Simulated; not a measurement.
## From PBE to G0W0: WS2/WSe2 (heterobilayer)

Aim: the quasiparticle gap of WS2/WSe2 (heterobilayer), starting from PBE.

Program: an electronic-structure code. Level of theory: PBE, then G0W0 on it, plane waves, PAW. Results are calculated unless marked as measured.

**1. The starting structure**

The cell holds 6 atoms: 2 W, 2 S and 2 Se. Its edges and angles: a = 3.252 Å, b = 3.252 Å, c = 46.300 Å, α = 90.0°, β = 90.0°, γ = 120.0°. Regions: layer 1 (WS2), 3 atoms (1 W and 2 S); layer 2 (WSe2), 3 atoms (1 W and 2 Se). Vacuum lies along c.

The start is a generated structure, not a measured one. At the settings of the band run the largest force is still 0.13 eV/Å. Spin-orbit coupling is left out unless a step names it. The default PAW set here is soft_1. Its files were made with PBE. The Coulomb interaction is cut off across the vacuum.

**2. Relaxing the structure**

Gaps follow bond lengths, so the structure is brought to rest first.

This step: DFT, PBE-D3(BJ), plane waves, PAW.

File input.yaml:

```yaml
crystal:
  lattice:
    - [3.2525, 0.0, 0.0]
    - [-1.62625, 2.8167476258, 0.0]
    - [0.0, 0.0, 46.3]
  atoms:
    - { symbol: W, position: [0.3333333333, 0.6666666667, 0.4309935205] }
    - { symbol: S, position: [0.6666666667, 0.3333333333, 0.4649028078] }
    - { symbol: S, position: [0.6666666667, 0.3333333333, 0.3970842333] }
    - { symbol: W, position: [0.6666666667, 0.3333333333, 0.5668466523] }
    - { symbol: Se, position: [0.0, 0.0, 0.6029157667] }
    - { symbol: Se, position: [0.0, 0.0, 0.5307775378] }
  periodic: [true, true, false]
kpoints:
  mp_grid: { grid: [9, 9, 1] }
hamiltonian:
  xc: pbe
  dispersion: d3bj
  pseudopotentials: { kind: paw, paw: { folder: "./paw" } }
scf:
  occupations: { method: fermi_dirac, width: 0.02 }
relax:
  f_tol: 0.01
  max_steps: 100
  cell: {}
```

Started as:

```console
$ dft run input.yaml --threads 3 --pin off --max-ram 92160MiB --backend cuda --events-out ev --progress --plain --runs-dir out --devices 1 --max-vram 13GiB
```

Numbers of over 12 decimals in the logs are rounded to 6 here.

The program printed:

```text
GPUs: using 1 of 1 available (devices: 1).
Engine: dft, x86_64-unknown-linux-gnu
Pseudopotentials: kind: paw
Pseudopotential: W, paw, valence charge 14, recommended cutoff 420 eV (normal), <dir>
Pseudopotential: S, paw, valence charge 6, recommended cutoff 420 eV (normal), <dir>
Pseudopotential: Se, paw, valence charge 16, recommended cutoff 420 eV (normal), <dir>
Functional definition: PBE
  parameter kappa = 0.804
  parameter beta = 0.066725
  exchange = pbe_x(kappa = kappa, mu = beta*pi^2/3)
  correlation = pbe_c(beta = beta)
device memory: the entry about to start is reckoned to put 4.6 GiB on a device that reports 59.4 GiB free (of which the cap on the GPU budget leaves the run 13.0 GiB)
GPU FFT provider: cuFFT
GPU libraries: cuBLAS 13.8.2, cuFFT 12.4.0, cuSOLVER 12.3.4
Crystal: 6 atoms, lattice volume = 424.176 Å³
Basis set: ecut = 420 eV, 8435 PW (Γ), exchange–correlation on 48×48×640 points (8 copies of the dense FFT grid, shifted against one another)
Bands: 44, of which v1, the nominal top of the filled ones, is band 36 counted from 1 (35 counted from 0)
Symmetry: 6 space group operations
Space group: P3m1 (ITA 156), of the structure as read, at distance tolerance 7.5e-5 Å
k-points: 12 of 81 (time reversal used)
Non-local potential: W, projectors of the file, l = 0: 3, l = 1: 2, l = 2: 2, l = 3: 1
Non-local potential: S, projectors of the file, l = 0: 2, l = 1: 2, l = 2: 1
Non-local potential: Se, projectors of the file, l = 0: 2, l = 1: 2, l = 2: 3, l = 3: 1
PAW form: soft (Blöchl's): semilocal exchange-correlation on the pseudo side does not see the compensation charge
PAW one-centre angular grid: W, 590 points (default); XC on 64 Gauss nodes
PAW one-centre angular grid: S, 110 points (default); XC on 64 Gauss nodes
PAW one-centre angular grid: Se, 590 points (default); XC on 64 Gauss nodes
Initial wavefunctions: pseudopotential atomic-orbital guess
GPU buffer pool allocated for 184320 grid points (all kernels)
GPU transforms: local potential and band sums: pruned to the plane-wave sphere, on 24×24×320
Functional: x = pbe(κ = 0.804, μ = 0.219515), c = pbe(β = 0.066725)
SCF iter   1: F=—  HF=-33521.127777 eV  |F-HF|=—  |Δ(HF+E_count)|=         —  Δρ=2.16e-2  dr2=2.63e0  ethr=3.10e-3  ⟨swp⟩=17.8  Hψ=3698  notcnv=0
preconditioner: auto → Resta (q_TF=auto, 2.030 Å⁻¹)  ε∞=2.5  [insulator: Δε(μ)=1.158 eV  Ē_g=8.727 eV  σ=0.020 eV  W_gap=1.00  n_scr=28 (ndim 8)  ℏωp=10.8 eV  f_vac=0.713  D(μ)=0.00/eV (n_scr^D=0)  ε∞_Penn≈2.5  vacuum switching on, ρ_ref=5.5e-3 e/Å³]
SCF iter   2: F=—  HF=-33520.540412 eV  |F-HF|=—  |Δ(HF+E_count)|=   5.87e-1  Δρ=1.04e-2  dr2=7.05e-1  ethr=3.10e-3  ⟨swp⟩=4.1  Hψ=1135  notcnv=0  defer=19
SCF iter   3: F=—  HF=-33520.461889 eV  |F-HF|=—  |Δ(HF+E_count)|=   7.85e-2  Δρ=6.34e-3  dr2=3.17e-1  ethr=9.79e-4  ⟨swp⟩=4.0  Hψ=985  notcnv=0  defer=25
SCF iter   4: F=—  HF=-33520.422922 eV  |F-HF|=—  |Δ(HF+E_count)|=   3.90e-2  Δρ=1.88e-3  dr2=2.27e-2  ethr=4.40e-4  ⟨swp⟩=4.1  Hψ=1069  notcnv=0  defer=20
SCF iter   5: F=—  HF=-33520.426102 eV  |F-HF|=—  |Δ(HF+E_count)|=   3.18e-3  Δρ=1.13e-3  dr2=4.36e-2  ethr=3.15e-5  ⟨swp⟩=5.0  Hψ=1263  notcnv=0  defer=20
SCF iter   6: F=—  HF=-33520.422669 eV  |F-HF|=—  |Δ(HF+E_count)|=   3.43e-3  Δρ=2.82e-4  dr2=1.74e-3  ethr=3.15e-5  ⟨swp⟩=3.6  Hψ=862  notcnv=0  defer=23
SCF iter   7: F=—  HF=-33520.422753 eV  |F-HF|=—  |Δ(HF+E_count)|=   8.48e-5  Δρ=2.22e-4  dr2=6.01e-4  ethr=2.41e-6  ⟨swp⟩=3.4  Hψ=1029  notcnv=0  defer=23
SCF iter   8: F=—  HF=-33520.422824 eV  |F-HF|=—  |Δ(HF+E_count)|=   7.09e-5  Δρ=1.10e-4  dr2=1.14e-4  ethr=8.34e-7  ⟨swp⟩=2.8  Hψ=715  notcnv=0  defer=23
SCF iter   9: F=—  HF=-33520.422619 eV  |F-HF|=—  |Δ(HF+E_count)|=   2.06e-4  Δρ=5.23e-5  dr2=3.16e-5  ethr=1.58e-7  ⟨swp⟩=3.3  Hψ=976  notcnv=0  defer=23
SCF iter  10: F=—  HF=-33520.423059 eV  |F-HF|=—  |Δ(HF+E_count)|=   4.40e-4  Δρ=2.15e-5  dr2=3.92e-6  ethr=4.38e-8  ⟨swp⟩=3.2  Hψ=1003  notcnv=0  defer=23
SCF iter  11: F=—  HF=-33520.423060 eV  |F-HF|=—  |Δ(HF+E_count)|=   1.58e-6  Δρ=5.93e-6  dr2=2.92e-7  ethr=5.45e-9  ⟨swp⟩=3.2  Hψ=938  notcnv=0  defer=23
SCF iter  12: F=—  HF=-33520.423061 eV  |F-HF|=—  |Δ(HF+E_count)|=   2.37e-7  Δρ=3.40e-6  dr2=1.55e-7  ethr=1.39e-10  ⟨swp⟩=8.2  Hψ=2552  notcnv=0
SCF iter  13: F=-33520.423061 eV  HF=-33520.423061 eV  |F-HF|=6.55e-9  |Δ(HF+E_count)|=   4.12e-9  Δρ=1.20e-6  dr2=6.32e-9  ethr=1.39e-10  ⟨swp⟩=6.0  Hψ=1996  notcnv=0
SCF 1 converged in 13 iterations: F = -33520.423061 eV  dr2 = 6.32e-9
  greatest PAW one-centre occupation: 1.000 electrons in one spin orbital (limit 2), on the Se atom at site 5 (counted from 0), in its partial waves of l = 2
relax step   1: F+E_penalty+E_count = -33520.42306067 eV  Δ(F+E_penalty+E_count) = +0.000e0 eV  max|allowed force component| = 4.971e-1 eV/Å  Δτ_max = 0.0000 Å  P = -3.311 N/m  Ω = 424.176 Å³  fix = [c, alpha, beta]  reactions: c -0.000 N/m  (13 SCF iters, dr2 threshold 1.00e-7 eV, accepted)
[...]
relax step   2: F+E_penalty+E_count = -33520.41800877 eV  Δ(F+E_penalty+E_count) = +5.052e-3 eV  max|allowed force component| = 7.698e-1 eV/Å  Δτ_max = 0.1941 Å  P = +2.055 N/m  Ω = 407.876 Å³  energy of the carried Pulay correction = +1.184e-3 eV  fix = [c, alpha, beta]  (10 SCF iters, dr2 threshold 6.00e-7 eV, rejected (line search))
[...]
relax step   3: F+E_penalty+E_count = -33520.46931731 eV  Δ(F+E_penalty+E_count) = -4.626e-2 eV  max|allowed force component| = 1.174e-1 eV/Å  Δτ_max = 0.0589 Å  P = -0.388 N/m  Ω = 415.634 Å³  energy of the carried Pulay correction = +6.147e-4 eV  fix = [c, alpha, beta]  reactions: c -0.000 N/m  (16 SCF iters, accepted)
[...]
relax step   4: F+E_penalty+E_count = -33520.47066791 eV  Δ(F+E_penalty+E_count) = -1.351e-3 eV  max|allowed force component| = 8.033e-2 eV/Å  Δτ_max = 0.0135 Å  P = -0.271 N/m  Ω = 415.572 Å³  energy of the carried Pulay correction = +6.192e-4 eV  fix = [c, alpha, beta]  reactions: c -0.000 N/m  (8 SCF iters, dr2 threshold 6.00e-7 eV, accepted)
[...]
relax step   5: F+E_penalty+E_count = -33520.47252908 eV  Δ(F+E_penalty+E_count) = -1.861e-3 eV  max|allowed force component| = 9.939e-3 eV/Å  Δτ_max = 0.0547 Å  P = +0.029 N/m  Ω = 415.435 Å³  energy of the carried Pulay correction = +6.292e-4 eV  fix = [c, alpha, beta]  reactions: c +0.000 N/m  (10 SCF iters, dr2 threshold 4.03e-7 eV, accepted)
[...]
relax step   6: F+E_penalty+E_count = -33520.47261676 eV  Δ(F+E_penalty+E_count) = -8.768e-5 eV  max|allowed force component| = 4.928e-3 eV/Å  Δτ_max = 0.0105 Å  P = -0.003 N/m  Ω = 415.484 Å³  energy of the carried Pulay correction = +6.256e-4 eV  fix = [c, alpha, beta]  reactions: c -0.000 N/m  (14 SCF iters, accepted)
[...]
relax step   7: F+E_penalty+E_count = -33520.47200862 eV  Δ(F+E_penalty+E_count) = +6.081e-4 eV  max|allowed force component| = 5.075e-3 eV/Å  Δτ_max = 0.0000 Å  P = -0.005 N/m  Ω = 415.484 Å³  fix = [c, alpha, beta]  reactions: c -0.000 N/m  stress off target by 5.10e-3 N/m on what of the cell is left free  SCF on the basis re-selected at this cell (its energy is not comparable with the rows above)  (9 SCF iters)
basis re-selected at this cell: Δ(F+E_penalty+E_count) = +6.081e-4 eV, ΔP = -0.002 N/m vs the last step (what re-selecting the basis moved, of the pressure what is left beyond the Pulay correction that the steps carried, after the strain that the cell walked since its last selection, with what the two solves' SCF thresholds leave and, on support functions, any second-order correction that the steps lacked; it is no m [...]
SCF converged after 9 iterations
Free energy (F): -33520.472009 eV
Harris-Foulkes:  -33520.472009 eV  (|F-HF|=2.91e-10)
Internal energy: -33520.472009 eV  (E = F + TS)
E sigma→0 (E₀):  -33520.472009 eV
Fermi energy:    -4.548856 eV
--- Per-component energies (eV) ---
  E_band       = -2279.323488
  E_kinetic    = 1279.282749
  E_local      = -415637.435764  (includes V_loc(G=0)·N_el)
  E_nonlocal   = -690.158978
  E_hartree    = 207149.392465
  E_xc         = -884.958604
  E_vxc        = -811.129736  (∫ρ·V_xc dr)
  E_paw        = -22632.047544  (= ΣΔE_a)
  E_vpaw       = -718.666144  (= ΣTr[D̂ρ^β])
  E_aug_tail   = -0.000420  (compensation charges beyond the density's cutoff)
  E_ewald      = 197897.782854
  E_disp       = -2.328767  (pairwise vdW)
  E_smearing   = -0.000000  (= −TS)
  E_closure    = 0.000000  (closes the sum)
  Σ components = -33520.472009   (vs F -33520.472009, Δ=0.00e0)
--- Forces (eV/Å), atoms counted from 1 ---
  atom   1  W     -0.00000000    -0.00000000     0.00229354
  atom   2  S     -0.00000000     0.00000000    -0.00085295
  atom   3  S      0.00000000     0.00000000    -0.00010181
  atom   4  W      0.00000000    -0.00000000     0.00320539
  atom   5  Se     0.00000000     0.00000000     0.00053136
  atom   6  Se     0.00000000     0.00000000    -0.00507538
  max |Σ_I F_I| component: 1.63e-7 eV/Å
--- 2D stress c σ (N/m, compression-positive) ---
       -0.005100      -0.000000      -0.000000
       -0.000000      -0.005100       0.000000
       -0.000000       0.000000      -0.000000
  P = ½ c Tr σ = -0.0051 N/m
--- Band table (eV; the first three rows and the last of 12) ---
  k-point 0: bands = [... 32 lower, -6.0509, -6.0509, -5.8560, -5.0618, -2.8992, -2.8992, -2.6978, -2.6978, ... 4 higher]
  k-point 1: bands = [... 32 lower, -6.3776, -6.1662, -5.8776, -5.3373, -3.0351, -2.9628, -2.8708, -2.5487, ... 4 higher]
  k-point 2: bands = [... 32 lower, -6.6624, -6.5377, -6.2764, -6.0081, -3.4464, -3.1571, -3.0294, -2.6451, ... 4 higher]
  k-point 11: bands = [... 32 lower, -7.8806, -7.6705, -5.6915, -5.0784, -4.0346, -3.1125, -2.5097, -2.3507, ... 4 higher]
--- Relaxed structure (6 steps of the walk, 5 accepted, 1 SCFs on fresh bases) ---
  F+E_penalty+E_count = -33520.47200862 eV   max|allowed force component| = 5.075e-3 eV/Å   (the final SCF, on the basis selected at the relaxed cell)
  cell:  # Å, volume = 415.4839 Å³
    - [3.219002, 0, 0]
    - [-1.609501, 2.787738, 0]
    - [0, 0, 46.3]
  atoms:
    - { symbol: W, position: [0.333333, 0.666667, 0.431843] }
    - { symbol: S, position: [0.666667, 0.333333, 0.465362] }
    - { symbol: S, position: [0.666667, 0.333333, 0.398254] }
    - { symbol: W, position: [0.666667, 0.333333, 0.566008] }
    - { symbol: Se, position: [-3.083095350165055e-17, -1.2335811382928862e-17, 0.602924] }
    - { symbol: Se, position: [-3.257495837279187e-17, -1.2335811382928862e-17, 0.529130] }
```

Run time: 50 s. Hardware: 1 × NVIDIA H100 80GB HBM3 (shared by 6 runs) with 3 threads of AMD EPYC 7R13 (Zen 3), shared host; peak memory 1.1 GiB; 32 s of CPU time.

The steps of the relaxation:

| step | energy less that of the first step (eV) | largest force component (eV/Å) | volume (Å³) |
| --- | --- | --- | --- |
| 1 | 0.0000 | 0.4971 | 424.18 |
| 2 | 0.0051 | 0.7698 | 407.88 |
| 3 | -0.0463 | 0.1174 | 415.63 |
| 4 | -0.0476 | 0.0803 | 415.57 |
| 5 | -0.0495 | 0.0099 | 415.43 |
| 6 | -0.0496 | 0.0049 | 415.48 |
| 7* | -0.0489 | 0.0051 | 415.48 |

Relaxation steps marked * repeat the geometry before them on a plane-wave basis chosen anew for their cell, so energy and pressure can jump there. Relaxation step 2 was tried and not accepted.

Forces are held to the 6 operations that the run works with; a distortion that breaks them can't arise in this run.

```
cell as run  before  after  change
      a (Å)   3.252  3.219  -1.0 %
      b (Å)   3.252  3.219  -1.0 %
```

The atoms that moved most (Å, along periodic axes as changes of fractional coordinates times the final cell, across vacuum about the mean position):

```csv
atom,dx,dy,dz,length
Se6,0.000,0.000,-0.076,0.076
S3,0.000,0.000,0.054,0.054
W1,0.000,0.000,0.039,0.039
W4,0.000,0.000,-0.039,0.039
S2,0.000,0.000,0.021,0.021
```

Final coordinates:

```xyz
6
Lattice="3.2190 0.0000 0.0000 -1.6095 2.7877 0.0000 0.0000 0.0000 46.3000" Properties=species:S:1:pos:R:3
W     0.0000    1.8585   19.9943
S     1.6095    0.9292   21.5463
S     1.6095    0.9292   18.4391
W     1.6095    0.9292   26.2062
Se    0.0000    0.0000   27.9154
Se    0.0000    0.0000   24.4987
```

**3. Bands along the symmetry lines**

The cheap functional maps the bands first; the places of the edges decide which points the dearer methods must see.

This step: DFT, PBE, plane waves, PAW.

The cell differs from the one that the last finished run ended in (c 46.300 → 42.200 Å).

File input.yaml:

```yaml
crystal:
  lattice:
    - [3.2190022178, 0.0, 0.0]
    - [-1.6095011089, 2.7877376955, 0.0]
    - [0.0, 0.0, 42.2]
  atoms:
    - { symbol: W, position: [0.3333333333, 0.6666666667, 0.4245745955] }
    - { symbol: S, position: [0.6666666667, 0.3333333333, 0.4613509029] }
    - { symbol: S, position: [0.6666666667, 0.3333333333, 0.3877223768] }
    - { symbol: W, position: [0.6666666667, 0.3333333333, 0.5717748791] }
    - { symbol: Se, position: [0.0, 0.0, 0.6122776232] }
    - { symbol: Se, position: [0.0, 0.0, 0.5313146296] }
  periodic: [true, true, false]
kpoints:
  mp_grid: { grid: [9, 9, 1] }
  band_path:
    path:
      - [0, 0, 0]
      - [0.5, 0, 0]
      - [0.3333333333333, 0.3333333333333, 0]
      - [0, 0, 0]
    npoints: 10
hamiltonian:
  xc: pbe
  pseudopotentials: { kind: paw, paw: { folder: "./paw" } }
scf:
  occupations: { method: fermi_dirac, width: 0.02 }
  n_extra_bands: 6
output:
  eigenvalues: true
  forces: true
  stress: true
  write_density: true
  write_potential: true
  elf: true
  volumetric_format: npy
```

The program printed:

```text
[...]
GPUs: using 1 of 1 available (devices: 1).
[...]
GPU FFT provider: cuFFT
GPU libraries: cuBLAS 13.8.2, cuFFT 12.4.0, cuSOLVER 12.3.4
Crystal: 6 atoms, lattice volume = 378.692 Å³
Basis set: ecut = 420 eV, 7521 PW (Γ), exchange–correlation on 48×48×576 points (8 copies of the dense FFT grid, shifted against one another)
Bands: 42, of which v1, the nominal top of the filled ones, is band 36 counted from 1 (35 counted from 0)
Symmetry: 6 space group operations
[...]
k-points: 12 of 81 (time reversal used)
[...]
GPU buffer pool allocated for 165888 grid points (all kernels)
[...]
SCF iter   1: F=—  HF=-33518.857003 eV  |F-HF|=—  |Δ(HF+E_count)|=         —  Δρ=2.24e-2  dr2=2.64e0  ethr=3.10e-3  ⟨swp⟩=15.2  Hψ=3195  notcnv=0
[...]
SCF iter  12: F=-33518.143251 eV  HF=-33518.143251 eV  |F-HF|=7.39e-9  |Δ(HF+E_count)|=   6.74e-8  Δρ=1.98e-6  dr2=3.09e-8  ethr=1.39e-10  ⟨swp⟩=29.8  Hψ=6418  notcnv=0
SCF 1 converged in 12 iterations: F = -33518.143251 eV  dr2 = 3.09e-8
[...]
NSCF: frozen V_eff on 31 k-points
WARN: The input density's exchange-correlation potential varies sharply where the density is thin. Do not read a vacuum level from v_tot or v_xc, or from such a field of the output density. On a cell that repeats whose density bears no net charge and no dipole along the vacuum's axis use v_es (v_loc + v_h of the components); under efield.dipole_correction with no amplitude use v_es + v_field, which holds any external [...]
SCF converged after 12 iterations
Free energy (F): -33518.143251 eV
[...]
Internal energy: -33518.143251 eV  (E = F + TS)
E sigma→0 (E₀):  -33518.143251 eV
Fermi energy:    -4.549057 eV
[...]
--- Forces (eV/Å), atoms counted from 1 ---
  atom   1  W      0.00000000    -0.00000000    -0.08965188
  atom   2  S     -0.00000000     0.00000000    -0.02485002
  atom   3  S      0.00000000     0.00000000    -0.11191762
  atom   4  W      0.00000000    -0.00000000     0.07915776
  atom   5  Se     0.00000000     0.00000000     0.13254598
  atom   6  Se     0.00000000     0.00000000     0.01471491
  max |Σ_I F_I| component: 8.65e-7 eV/Å
--- 2D stress c σ (N/m, compression-positive) ---
        4.303562       0.000000       0.000000
        0.000000       4.303562       0.000000
        0.000000       0.000000       0.000000
  P = ½ c Tr σ = 4.3036 N/m
--- Band table (eV; the first three rows and the last of 12) ---
  k-point 0: bands = [... 32 lower, -6.0510, -6.0510, -5.8562, -5.0619, -2.8994, -2.8994, -2.6980, -2.6980, ... 2 higher]
  k-point 1: bands = [... 32 lower, -6.3777, -6.1664, -5.8778, -5.3375, -3.0353, -2.9630, -2.8711, -2.5490, ... 2 higher]
  k-point 2: bands = [... 32 lower, -6.6626, -6.5378, -6.2767, -6.0082, -3.4466, -3.1573, -3.0296, -2.6453, ... 2 higher]
  k-point 11: bands = [... 32 lower, -7.8808, -7.6706, -5.6917, -5.0785, -4.0349, -3.1126, -2.5099, -2.3509, ... 2 higher]
```

The job ended after 21 s (1 × NVIDIA H100 80GB HBM3 (shared by 6 runs) with 3 threads; peak memory 1.1 GiB).

Numbers from this step:

| Property | Result |
| --- | --- |
| filled bands | 36 |
| gap | 1.027 eV |
| valence top at | Γ |
| conduction bottom at | K |
| least direct gap | 1.044 eV |
| cell height | 42.2 Å |
| thickness between outer atoms | 9.476 Å |
| ionisation potential (top face) | 4.974 eV |
| electron affinity (top face) | 3.947 eV |

The gap is indirect, with the least direct gap 0.017 eV higher.

The electronic bands at the labelled points (eV, zero at the top of the highest nominally filled band):

| point | band 33 | band 34 | band 35 | band 36 | band 37 | band 38 | band 39 | band 40 |
| --- | --- | --- | --- | --- | --- | --- | --- | --- |
| Γ | -0.99 | -0.99 | -0.79 | 0.00 | 2.16 | 2.16 | 2.36 | 2.36 |
| halfway | -1.75 | -1.38 | -1.34 | -1.10 | 1.61 | 1.86 | 2.06 | 2.52 |
| M | -2.02 | -1.51 | -1.10 | -0.70 | 2.07 | 2.55 | 2.75 | 2.79 |
| halfway | -2.62 | -2.40 | -1.06 | -0.38 | 1.75 | 2.43 | 2.81 | 3.07 |
| K | -2.82 | -2.61 | -0.63 | -0.02 | 1.03 | 1.95 | 2.55 | 2.71 |
| halfway | -1.89 | -1.46 | -1.38 | -0.79 | 1.34 | 1.66 | 2.14 | 2.33 |
| Γ | -0.99 | -0.99 | -0.79 | 0.00 | 2.16 | 2.16 | 2.36 | 2.36 |

ELF in the ca plane at fractional y = 0.333, with atoms of S and W within 0.2 Å of it. It is the smooth field of the valence electrons, not physical close to the nuclei.

Values, 5 rows by 16 columns, each cell a mean:
```
0.00 0.00 0.00 0.00 0.02 0.33 0.82 0.72 0.47 0.45 0.72 0.68 0.14 0.42 0.39 0.50
0.00 0.00 0.00 0.00 0.04 0.52 0.92 0.22 0.50 0.48 0.22 0.85 0.07 0.18 0.48 0.47
0.00 0.00 0.00 0.00 0.02 0.34 0.83 0.71 0.48 0.46 0.71 0.69 0.13 0.40 0.39 0.51
0.00 0.00 0.00 0.00 0.00 0.04 0.25 0.43 0.26 0.26 0.43 0.18 0.42 0.69 0.44 0.30
0.00 0.00 0.00 0.00 0.00 0.03 0.22 0.40 0.24 0.24 0.40 0.16 0.43 0.69 0.44 0.31
```
Columns run along c (16.0 Å, from fractional 0.22 to 0.60 of the cell), rows up along a (3.2 Å). Atoms in or near the plane, at fractional coordinates: S at (0.46, 0.67), S at (0.39, 0.67), W at (0.57, 0.67).

Electrostatic potential energy in the ca plane at fractional y = 0.333, with atoms of S and W within 0.2 Å of it. With pseudopotentials it is smooth inside the atoms' cores, unlike the true potential.

Values in eV, 5 rows by 16 columns, each cell a mean:
```
  0   0  -4 -30 -14  -9 -29 -14  -1  -4 -17 -40 -13  -4  -1   0
  0   0  -8 -43 -24  -8 -42 -27  -1  -2 -26 -49 -20  -2  -1   0
  0   0  -4 -31 -15  -9 -30 -15  -1  -4 -17 -40 -13  -3  -1   0
  0   0  -1  -5 -11 -18  -6  -2  -2 -11  -8  -9  -9 -10  -1   0
  0   0  -1  -4 -11 -18  -6  -2  -2 -12  -8  -8  -9 -11  -1   0
```
Columns run along c (16.0 Å, from fractional 0.31 to 0.69 of the cell; values clipped at the 3rd and 97th percentile), rows up along a (3.2 Å). Atoms in or near the plane, at fractional coordinates: S at (0.46, 0.67), S at (0.39, 0.67), W at (0.57, 0.67).

[end of part 1 of 2]

[Paths, hosts, dates, memory and timing lines, banners, echoed tables and standing remarks are left out of the program output.]

[Logs are printed without paths, hosts, clocks, repeated set-up lines and the standing remarks that a program may print on its own settings, such as how far it seeks lower states.]

[Runs of the session that timed out or met a known fault of the program may be left out.]

[Cells called generated may have been cut or substituted from an entry of the Crystallography Open Database or the Materials Project.]

[Hosts, paths, dates, database ids (printed as entryN), source tags and the programs' standing remarks are cut or masked in the printed files.]
